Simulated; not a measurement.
# linear Ce chain: one chain at several levels of theory, part 2 of 5

How many channels does the linear Ce chain carry, and how sure is the answer?

DFT PBE, plane waves, PAW; relaxation of a chain's period (the session's first sound run).

So far. Step 2 (Relaxing the period, level PBE, cutoff 420 eV): The cell's length comes to 2.727 Å with an absolute moment of 1.74 μB a cell. That is -28 % against the start, more than a small adjustment.

In doubt: a part-filled 4f shell, where there is one, can sit in one of many states, so energies may not be the lowest and differences between runs may mislead; derivatives with an open 4f shell can jump between states (step 4), which bears on forces and vibrations.

## (3) The perfect wire, level PBE, cutoff 420 eV

This step: DFT PBE, plane waves, PAW; channels and complex bands of a perfect chain.

At the relaxed period the Bloch states of the perfect chain are found at each energy: those that move forward count the open channels, and those that decay describe how a disturbance dies away inside the wire itself. An energy step of 0.035 eV is under the 0.039 eV that the program asks for its thermal average at 300 K.

input.yaml reads:

```yaml
crystal:
  lattice:
    - [7.5, 0.0, 0.0]
    - [0.0, 7.5, 0.0]
    - [0.0, 0.0, 2.7269689364]
  atoms:
    - { symbol: Ce, position: [0.5, 0.5, 0.0], spin: 1.31 }
magnetization:
  spin_polarized: true
kpoints:
  mp_grid: { grid: [1, 1, 30] }
  band_path: { path: ["Γ", Z], npoints: 60 }
scf:
  occupations: { method: fermi_dirac, width: 0.05 }
hamiltonian:
  xc: pbe
output:
  transmission:
    e_range: [-2, 2]
    de: 0.035
    kmesh: [1, 1]
    reduced_basis: true
    leads: [[0, 0]]
  dos: { projected: true, e_range: [-6, 4] }
  write_potential: true
  write_density: true
  volumetric_format: npy
  elf: true
```

Run with:

```console
dft run input.yaml --threads 4 --pin off --max-ram 8192MiB --backend cpu --events-out ev --progress --plain --runs-dir out
```

Numbers of over 12 decimals in the logs are rounded to 6 here.

The log of the run:

```text
Ce: projections on atomic orbitals take those of the free atom [Kr 4d10] 4f1 5s2 5p6 5d1 6s2, of charge +0.00 (hamiltonian.pseudopotentials.projection_atoms); the dataset's partial waves leave at most 1.4e-5 of an orbital's norm unspanned inside its sphere
[...]
Crystal: 1 atoms, lattice volume = 153.392 Å³
Basis set: ecut = 420 eV, 3041 PW (Γ)
Bands: 16, of which v1, the nominal top of the filled ones, is band 6 counted from 1 (5 counted from 0)
Symmetry: 16 space group operations
[...]
k-points: 16 of 30
[...]
Starting moments: Σ|m| = 1.31 μB on 1 of 1 site
[...]
SCF iter   1: F=—  HF=-6574.526434 eV  |F-HF|=—  |Δ(HF+E_count)|=         —  Δρ=2.59e-2 (↑2.57e-2 ↓2.59e-2)  dr2=7.08e0  dr2_m=3.43e-1  M=1.017 μB ∫|m|=1.017 μB  β_m=0.30  ethr=3.10e-3  ⟨swp⟩=5.4  Hψ=2655  notcnv=0  defer=1
[...]
SCF iter  23: F=-6573.336020 eV  HF=-6573.336020 eV  |F-HF|=6.62e-9  |Δ(HF+E_count)|=   1.64e-8  Δρ=2.45e-6 (↑2.45e-6 ↓4.49e-7)  dr2=6.57e-9  dr2_m=2.26e-9  M=1.685 μB ∫|m|=1.686 μB  ethr=7.03e-11  ⟨swp⟩=3.1  Hψ=1870  notcnv=0
SCF 1 converged in 23 iterations: F = -6573.336020 eV  dr2 = 6.57e-9
[...]
Following the negative reading down, search 1: the free energy F (with its fill's electron-count term) along its direction. At the converged state itself: F - F(close) = -4.872e-9 eV
  point 1 (+, 4.0e-4 eV away): F - F(close) = -7.709e-6 eV
  point 2 (+, 1.6e-3 eV away): F - F(close) = -2.676e-5 eV
  point 3 (+, 6.4e-3 eV away): F - F(close) = -6.222e-5 eV
  point 4 (+, 2.6e-2 eV away): F - F(close) = +2.158e-4 eV
  point 5 (-, 4.0e-4 eV away): F - F(close) = -1.002e-5 eV
  point 6 (-, 1.6e-3 eV away): F - F(close) = -4.191e-5 eV
  point 7 (-, 6.4e-3 eV away): F - F(close) = -1.761e-4 eV
  point 8 (-, 2.6e-2 eV away): F - F(close) = -6.143e-4 eV
  point 9 (-, 1.0e-1 eV away): F - F(close) = +1.788e-4 eV
[...]
SCF iter  10: F=-6573.336849 eV  HF=-6573.336849 eV  |F-HF|=7.72e-9  |Δ(HF+E_count)|=   3.65e-8  Δρ=3.19e-6 (↑3.19e-6 ↓6.81e-7)  dr2=7.44e-9  dr2_m=3.71e-9  M=1.672 μB ∫|m|=1.672 μB  ethr=7.12e-11  ⟨swp⟩=1.4  Hψ=1460  notcnv=0
SCF 2 converged in 10 iterations: F = -6573.336849 eV  dr2 = 7.44e-9
The result is that of the SCF that stage 1 started: 0.00083 eV lower in free energy than the state whose close was followed first; 23 iterations were spent on what was left
transmission: 8 of 48 steps passed
transmission: 12 of 48 steps passed
[...]
transmission: 48 of 48 steps passed
Symmetry: 8 space group operations
[...]
SCF iter   6: F=-6573.337148 eV  HF=-6573.337148 eV  |F-HF|=1.29e-8  |Δ(HF+E_count)|=  1.29e-10  Δρ=3.05e-6 (↑3.05e-6 ↓6.47e-7)  dr2=1.43e-8  dr2_m=2.48e-9  M=1.682 μB ∫|m|=1.683 μB  ethr=1.18e-10  ⟨swp⟩=1.8  Hψ=1719  notcnv=0
SCF 3 converged in 6 iterations: F = -6573.337148 eV  dr2 = 1.43e-8
an SCF along what the orbitals of the run's state read of its open shells (or to have them read: on a GPU, or by another smearing), with 8 of the crystal's symmetry operations given up, reached no lower state that the run goes on to. This is no proof of a minimum
[...]
SCF iter   6: F=-6573.337125 eV  HF=-6573.337125 eV  |F-HF|=1.17e-9  |Δ(HF+E_count)|=  1.31e-10  Δρ=7.42e-7 (↑7.42e-7 ↓2.87e-7)  dr2=1.47e-9  dr2_m=2.86e-10  M=1.683 μB ∫|m|=1.684 μB  ethr=1.24e-11  ⟨swp⟩=1.2  Hψ=1679  notcnv=0
SCF 4 converged in 6 iterations: F = -6573.337125 eV  dr2 = 1.47e-9
[...]
WARN: The input density's exchange-correlation potential varies sharply where the density is thin. Do not read a vacuum level from v_tot or v_xc, or from such a field of the output density. On a cell that repeats whose density bears no net charge and no dipole along the vacuum's axis use v_es (v_loc + v_h of the components); under efield.dipole_correction with no amplitude use v_es + v_field, which holds any external [...]
NSCF: frozen V_eff on 61 k-points
SCF converged after 10 iterations
Magnetization: 1.6715 μB (6.8358 up, 5.1642 down)
Absolute magnetization: 1.6723 μB (∫|ρ↑−ρ↓|, with the PAW one-centre terms)
[...]
Per-site moments (μB) at R_I (Å): [(1.278010, 1.124874686265)]
Free energy (F): -6573.336849 eV
[...]
Internal energy: -6573.293804 eV  (E = F + TS)
E sigma→0 (E₀):  -6573.315326 eV
Entropy (-TS):   -0.043045 eV (-43.045 meV/atom)
Fermi energy:    0.389810 eV
[...]
--- Band table (eV; the first three rows and the last of 32) ---
  k-point 0 ↑: bands = [... 2 lower, -17.9832, -14.1862, -0.6566, -0.5371, 0.2820, 0.2820, 0.4853, 0.5055, ... 6 higher]
  k-point 1 ↑: bands = [... 2 lower, -17.9740, -14.2790, -0.6353, -0.4303, 0.2811, 0.2811, 0.4965, 0.5066, ... 6 higher]
  k-point 2 ↑: bands = [... 2 lower, -17.9464, -14.5450, -0.5784, -0.1270, 0.2775, 0.2775, 0.5097, 0.5097, ... 6 higher]
  k-point 15 ↓: bands = [... 2 lower, -16.5144, -16.5144, -0.4976, -0.4976, 1.2335, 1.2666, 1.2774, 1.2774, ... 6 higher]
--- Transmission ---
  basis      : 497 plane waves across, 4 finite elements along
  points     : 1, standing for a mesh of 1 x 1
  filling    : by the input's occupations and mesh, since the crystals that have channels conduct as metals do. If one of these is a semiconductor, that mesh has misplaced its level
  energies   : 115 from -2.000000 to 1.990000 eV about the Fermi level, 0.035000 eV apart; the leads are filled to 0.000000 eV, and channels, transmission and decay are at -0.005000 eV
  crystal 0  : Ce1, at the sites [0, 0], period 2.7270 Å: whole cells are its period
    offset         : up to 0.0000 Å between an atom of the period and one for which it stands
    filled         : 31.0 meV under the level at which it is neutral
    channels       : 2.000000e0 up, 3.000000e0 down
    conductance    : 3.4962e14 S/m² at 300 K; may be off by some 0.0 % by where its bands' edges are placed, 1.6 % from the distance to neutral
```

Elapsed: 68 s, on 4 threads of Arm Neoverse V2, shared host; peak memory 0.68 GiB.

In the SCF lines HF is the Harris–Foulkes energy and dr2 the Hartree energy of the density residual, in eV; the loop may stop once dr2 is under the threshold and the program's other checks hold. Hψ counts applications of the Hamiltonian.

This step gave:

* energy at zero smearing: -6573.3153 eV
* total moment: 1.672 μB
* absolute moment: 1.672 μB
* channels at the energy nearest the Fermi level, spin up: 2
* channels at the energy nearest the Fermi level, spin down: 3
* conductance of the lead as this run defines it: 2.538 G₀
* band gap: 0 eV

Table of open channels of the lead by energy, zero at the Fermi level:

```
energy (eV)  spin up  spin down
     -1.615        0          0
     -1.405        2          0
     -1.195        2          0
     -0.985        3          0
     -0.810        4          3
     -0.600        4          3
     -0.390        4          3
     -0.215        4          3
     -0.005        2          3
      0.205        3          3
      0.415        2          5
      0.590        1          5
      0.800        1          4
      1.010        2          3
      1.185        5          3
      1.395        5          1
      1.605        5          3
      1.815        5          3
```

Spin up; the slowest values at each energy, most degenerate partners merged, listed up to 1.5 1/Å. Im kz of the slowest decaying states against energy, zero at the Fermi level:

```
energy (eV)  decay 1 (Å⁻¹)  decay 2 (Å⁻¹)  decay 3 (Å⁻¹)  decay 4 (Å⁻¹)
     -2.000          0.221          0.289          0.539          0.846
     -1.790          0.201          0.227          0.479          0.808
     -1.615          0.151          0.181          0.421          0.775
     -1.405          0.152          0.337          0.732          0.838
     -1.195          0.114          0.222          0.686          0.799
     -0.985         0.0573          0.635          0.756          0.874
     -0.810          0.589          0.719          0.832           1.11
     -0.600          0.526          0.670          0.772           1.08
     -0.390          0.450          0.615          0.688          0.994
     -0.215          0.370          0.564          0.564          0.878
     -0.005          0.221          0.375          0.491          0.614
      0.205          0.118          0.387          0.437          0.602
      0.415          0.181          0.195          0.363          0.514
      0.590          0.391          0.437          0.450          0.546
      0.800          0.302          0.429          0.445          0.562
      1.010          0.368          0.430          0.548          0.756
      1.185          0.418          0.588          0.700          0.872
      1.395          0.405          0.632          0.678          0.894
      1.605          0.379          0.558          0.711          0.895
      1.815          0.274          0.389          0.471          0.721
```

Spin down; the slowest values at each energy, most degenerate partners merged, listed up to 1.5 1/Å. Table of Im kz of the slowest decaying states by energy, zero at the Fermi level:

```
energy (eV)  decay 1 (Å⁻¹)  decay 2 (Å⁻¹)  decay 3 (Å⁻¹)  decay 4 (Å⁻¹)
     -2.000          0.317          0.399          0.587          0.883
     -1.790          0.305          0.363          0.534          0.847
     -1.615          0.294          0.328          0.485          0.816
     -1.405          0.278          0.280          0.419          0.776
     -1.195          0.218          0.255          0.344          0.734
     -0.985          0.125          0.189          0.277          0.689
     -0.810          0.250          0.648          0.752          0.934
     -0.600          0.225          0.594          0.705          0.901
     -0.390          0.200          0.534          0.653          0.866
     -0.215          0.176          0.476          0.605          0.836
     -0.005          0.139          0.390          0.540          0.796
      0.205         0.0839          0.270          0.459          0.751
      0.415          0.347          0.697          0.921          0.971
      0.590          0.164          0.615          0.774          0.880
      0.800         0.0980          0.479          0.595          0.633
      1.010          0.390          0.398          0.442          0.536
      1.185          0.380          0.410          0.422          0.493
      1.395          0.342          0.373          0.378          0.381
      1.605          0.358          0.444          0.516          0.769
      1.815          0.370          0.497          0.623          0.629
```

Electronic bands along the path, in eV, zero at the Fermi level:

```
  point   up 7   up 8  up 9  up 10  down 5  down 6  down 7  down 8
      Γ  -0.11  -0.11  0.10   0.12   -0.85    0.32    0.38    0.63
halfway  -0.14   0.16  0.16   0.38    0.17    0.57    0.57    0.81
      Z   0.20   0.20  0.32   0.40   -0.89   -0.89    0.84    0.88
```

Spin density in the ca plane at fractional y = 0.500, with atoms of Ce within 0.2 Å of it.

Ten even steps from '0' (0.0 e/Å³) to '9' (1.8 e/Å³), each cell a mean:
```
00000000000000
00000000000000
00000000000000
00000000000000
00000000000000
00000000000000
00000000000000
00000000000000
00000000000000
11000000000001
54211000001124
98521000001258
76311000001136
22100000000012
10000000000000
00000000000000
00000000000000
00000000000000
00000000000000
00000000000000
00000000000000
00000000000000
00000000000000
00000000000000
```
Columns run along c (2.7 Å), rows up along a (7.5 Å). Atoms in or near the plane, at fractional coordinates: Ce at (0.00, 0.50).

ELF in the ca plane at fractional y = 0.500, with atoms of Ce within 0.2 Å of it. It is the smooth field of the valence electrons, not physical close to the nuclei.

Values, 24 rows by 14 columns, each cell a mean:
```
0.48 0.45 0.37 0.29 0.23 0.18 0.16 0.15 0.16 0.18 0.23 0.29 0.37 0.45
0.36 0.35 0.32 0.28 0.24 0.22 0.20 0.20 0.20 0.22 0.24 0.28 0.32 0.35
0.22 0.23 0.23 0.24 0.25 0.27 0.28 0.28 0.28 0.27 0.25 0.24 0.23 0.23
0.12 0.13 0.15 0.19 0.24 0.30 0.34 0.36 0.34 0.30 0.24 0.19 0.15 0.13
0.06 0.07 0.09 0.14 0.21 0.30 0.37 0.40 0.37 0.30 0.21 0.14 0.09 0.07
0.04 0.04 0.06 0.10 0.17 0.27 0.36 0.40 0.36 0.27 0.17 0.10 0.06 0.04
0.08 0.08 0.08 0.10 0.16 0.25 0.34 0.38 0.34 0.25 0.16 0.10 0.08 0.08
0.38 0.35 0.28 0.23 0.23 0.27 0.33 0.36 0.33 0.27 0.23 0.23 0.28 0.35
0.79 0.75 0.64 0.53 0.45 0.38 0.34 0.33 0.34 0.38 0.45 0.53 0.64 0.75
0.88 0.87 0.85 0.80 0.70 0.53 0.36 0.29 0.36 0.53 0.70 0.80 0.85 0.87
0.44 0.56 0.78 0.85 0.80 0.59 0.30 0.20 0.30 0.59 0.80 0.85 0.78 0.56
0.01 0.08 0.55 0.82 0.78 0.56 0.24 0.15 0.24 0.56 0.78 0.82 0.55 0.08
0.21 0.36 0.70 0.84 0.80 0.58 0.28 0.17 0.28 0.58 0.80 0.84 0.70 0.36
0.79 0.81 0.85 0.84 0.76 0.57 0.34 0.25 0.34 0.57 0.76 0.84 0.85 0.81
0.86 0.83 0.75 0.65 0.55 0.44 0.35 0.32 0.35 0.44 0.55 0.65 0.75 0.83
0.54 0.50 0.41 0.33 0.30 0.30 0.33 0.35 0.33 0.30 0.30 0.33 0.41 0.50
0.15 0.14 0.13 0.13 0.17 0.25 0.33 0.37 0.33 0.25 0.17 0.13 0.13 0.14
0.04 0.05 0.06 0.09 0.16 0.26 0.35 0.39 0.35 0.26 0.16 0.09 0.06 0.05
0.05 0.05 0.07 0.12 0.19 0.29 0.37 0.40 0.37 0.29 0.19 0.12 0.07 0.05
0.10 0.10 0.13 0.17 0.24 0.30 0.35 0.37 0.35 0.30 0.24 0.17 0.13 0.10
0.18 0.19 0.20 0.22 0.25 0.28 0.30 0.31 0.30 0.28 0.25 0.22 0.20 0.19
0.31 0.30 0.29 0.27 0.25 0.24 0.23 0.22 0.23 0.24 0.25 0.27 0.29 0.30
0.45 0.42 0.36 0.29 0.23 0.19 0.17 0.17 0.17 0.19 0.23 0.29 0.36 0.42
0.52 0.48 0.39 0.29 0.22 0.17 0.15 0.14 0.15 0.17 0.22 0.29 0.39 0.48
```
Columns run along c (2.7 Å), rows up along a (7.5 Å). Atoms in or near the plane, at fractional coordinates: Ce at (0.00, 0.50).

Electrostatic potential energy in the ca plane at fractional y = 0.500, with atoms of Ce within 0.2 Å of it. With pseudopotentials it is smooth inside the atoms' cores, unlike the true potential.

Ten even steps from '_' (-60 eV) to '@' (4 eV), each cell a mean:
```
@@@@@@@@@@@@@@@@@@@@@@@@@@@@
@@@@@@@@@@@@@@@@@@@@@@@@@@@@
@@@@@@@@@@@@@@@@@@@@@@@@@@@@
@@@@@@@@@@@@@@@@@@@@@@@@@@@@
@@@@@@@@@@@@@@@@@@@@@@@@@@@@
@@@@@@@@@@@@@@@@@@@@@@@@@@@@
@@@@@@@@@@@@@@@@@@@@@@@@@@@@
%%%%%%%%@@@@@@@@@@@@@@%%%%%%
++****##%%%%@@@@@@%%%%##****
::::--==**##%%%%%%##**==--::
____..::==**##%%##**==::..__
______..--++##%%##++--..____
______::==**##%%##**==::____
....::==++##%%%%%%##++==::..
====++**##%%%%@@%%%%##**++==
####%%%%%%@@@@@@@@@@%%%%%%##
%%%%@@@@@@@@@@@@@@@@@@@@@@%%
@@@@@@@@@@@@@@@@@@@@@@@@@@@@
@@@@@@@@@@@@@@@@@@@@@@@@@@@@
@@@@@@@@@@@@@@@@@@@@@@@@@@@@
@@@@@@@@@@@@@@@@@@@@@@@@@@@@
@@@@@@@@@@@@@@@@@@@@@@@@@@@@
@@@@@@@@@@@@@@@@@@@@@@@@@@@@
@@@@@@@@@@@@@@@@@@@@@@@@@@@@
```
Columns run along c (2.7 Å; values clipped at the 3rd and 97th percentile), rows up along a (7.5 Å). Atoms in or near the plane, at fractional coordinates: Ce at (0.00, 0.50).

By hand: the program gives 3.4962 × 10^14 S/m² over the cell's cross-section of 56.25 Å² = 5.625 × 10^-19 m², so one cell conducts 1.967 × 10^-4 S. Divided by G0 = 2e²/h = 7.748 × 10^-5 S this is 2.54 G0, a resistance of 5.08 kΩ.

At the computed energy nearest the Fermi level there are 2 spin-up and 3 spin-down channels, and the thermal average gives 2.54 G₀.

## (4) Relaxing the period

This step: DFT PBEsol, plane waves, PAW; relaxation of a chain's period.

The relaxation is repeated under another functional. PBEsol weakens PBE's gradient terms and usually lands between LDA and PBE.

input.yaml, the sections that differ from step 3:

```yaml
crystal:
  lattice:
    - [7.5, 0.0, 0.0]
    - [0.0, 7.5, 0.0]
    - [0.0, 0.0, 3.7944]
  atoms:
    - { symbol: Ce, position: [0.5, 0.5, 0.0], spin: 1.0 }
kpoints:
  mp_grid: { grid: [1, 1, 22] }
hamiltonian:
  xc: pbesol
relax:
  cell: { fix: [a, b, alpha, beta, gamma] }
  max_steps: 60
# magnetization, scf: as in step 3
# output: removed
```

The log of the run:

```text
[...]
Crystal: 1 atoms, lattice volume = 213.435 Å³
Basis set: ecut = 420 eV, 4157 PW (Γ), exchange–correlation on 108×108×54 points (8 copies of the dense FFT grid, shifted against one another)
Bands: 16, of which v1, the nominal top of the filled ones, is band 6 counted from 1 (5 counted from 0)
Symmetry: 16 space group operations
[...]
-0.762032       0.000000       0.000000
        0.000000      -0.762032       0.000000
        0.000000       0.000000      -0.007459
  P = ⅓ Tr σ = -0.5105 GPa (-5.105 kbar)
--- Relaxed structure (10 steps of the walk, 10 accepted, 1 SCFs on fresh bases) ---
[...]
cell:  # Å, volume = 148.2462 Å³
    - [7.5, 0.0, 0.0]
    - [0.0, 7.5, 0.0]
    - [0.0, 0.0, 2.635488]
  atoms:
    - { symbol: Ce, position: [0.5, 0.5, 0.0] }
[key lines of the parts left out:]
SCF converged after 11 iterations
Magnetization: 1.4601 μB (6.7300 up, 5.2700 down)
Free energy (F): -6482.202566 eV
Fermi energy:    0.372790 eV
```

Wall time 23 s (4 threads); peak memory 0.49 GiB.

Step by step:

```
step  energy less that of the first step (eV)  largest force component (eV/Å)  pressure (GPa)  volume (Å³)
   1                                   0.0000                          0.0000           -1.26       213.44
   2                                  -0.1320                          0.0000           -1.29       205.22
   3                                  -0.2926                          0.0000           -1.23       194.82
   4                                  -0.4329                          0.0000           -1.15       184.41
   5                                  -0.5522                          0.0000           -1.26       174.01
   6                                  -0.7146                          0.0000           -1.24       163.60
   7                                  -0.8334                          0.0000           -0.81       153.20
   8                                  -0.8438                          0.0000           -0.20       146.30
   9                                  -0.8462                          0.0000           -0.69       149.87
  10                                  -0.8497                          0.0000           -0.51       148.25
 11*                                  -0.8489                          0.0000           -0.51       148.25
```

Relaxation steps marked * repeat the geometry before them on a plane-wave basis chosen anew for their cell, so energy and pressure can jump there.

```
cell as run  before  after   change
      c (Å)   3.794  2.635  -30.5 %
```

Final coordinates:

```xyz
1
Lattice="7.5000 0.0000 0.0000 0.0000 7.5000 0.0000 0.0000 0.0000 2.6355" Properties=species:S:1:pos:R:3
Ce    3.7500    3.7500    0.0000
```

The cell's length comes to 2.635 Å, -3.4 % against the first run, with an absolute moment of 1.46 μB a cell. That is -31 % against the start, more than a small adjustment.

The cell shrank by 30.5 % in its periodic edges.

## (5) The perfect wire, level PBEsol, cutoff 420 eV

This step: DFT PBEsol, plane waves, PAW; channels and complex bands of a perfect chain.

The channels are counted again under PBEsol, at the period that it gave.

input.yaml, the sections that differ from step 4:

```yaml
crystal:
  lattice:
    - [7.5, 0.0, 0.0]
    - [0.0, 7.5, 0.0]
    - [0.0, 0.0, 2.6354880413]
  atoms:
    - { symbol: Ce, position: [0.5, 0.5, 0.0], spin: 1.13 }
kpoints:
  mp_grid: { grid: [1, 1, 31] }
  band_path: { path: ["Γ", Z], npoints: 60 }
output:
  transmission:
    e_range: [-2, 2]
    de: 0.035
    kmesh: [1, 1]
    reduced_basis: true
    leads: [[0, 0]]
  dos: { projected: true, e_range: [-6, 4] }
# magnetization, scf, hamiltonian: as in step 4
# relax: removed
```

The log of the run:

```text
[...]
Crystal: 1 atoms, lattice volume = 148.246 Å³
Basis set: ecut = 420 eV, 2913 PW (Γ)
Bands: 16, of which v1, the nominal top of the filled ones, is band 6 counted from 1 (5 counted from 0)
Symmetry: 16 space group operations
[...]
k-points: 16 of 31
[...]
Starting moments: Σ|m| = 1.13 μB on 1 of 1 site
[...]
--- Transmission ---
  basis      : 497 plane waves across, 4 finite elements along
  points     : 1, standing for a mesh of 1 x 1
[...]
crystal 0  : Ce1, at the sites [0, 0], period 2.6355 Å: whole cells are its period
[...]
filled         : 11.1 meV under the level at which it is neutral
    channels       : 2.000000e0 up, 3.000000e0 down
[...]
[key lines of the parts left out:]
SCF converged after 15 iterations
Magnetization: 1.5420 μB (6.7710 up, 5.2290 down)
Free energy (F): -6482.202883 eV
Fermi energy:    0.369860 eV
```

The job ended after 51 s (4 threads; peak memory 0.67 GiB; 3.1 min of CPU time).

At the computed energy nearest the Fermi level there are 2 spin-up and 3 spin-down channels, and the thermal average gives 2.80 G₀.

[end of part 2 of 5]

[Logs are printed without paths, hosts, clocks, repeated set-up lines and the standing remarks that a program may print on its own settings, such as how far it seeks lower states.]

[Hosts, paths, dates, database ids (printed as entryN), source tags and the programs' standing remarks are cut or masked in the printed files.]
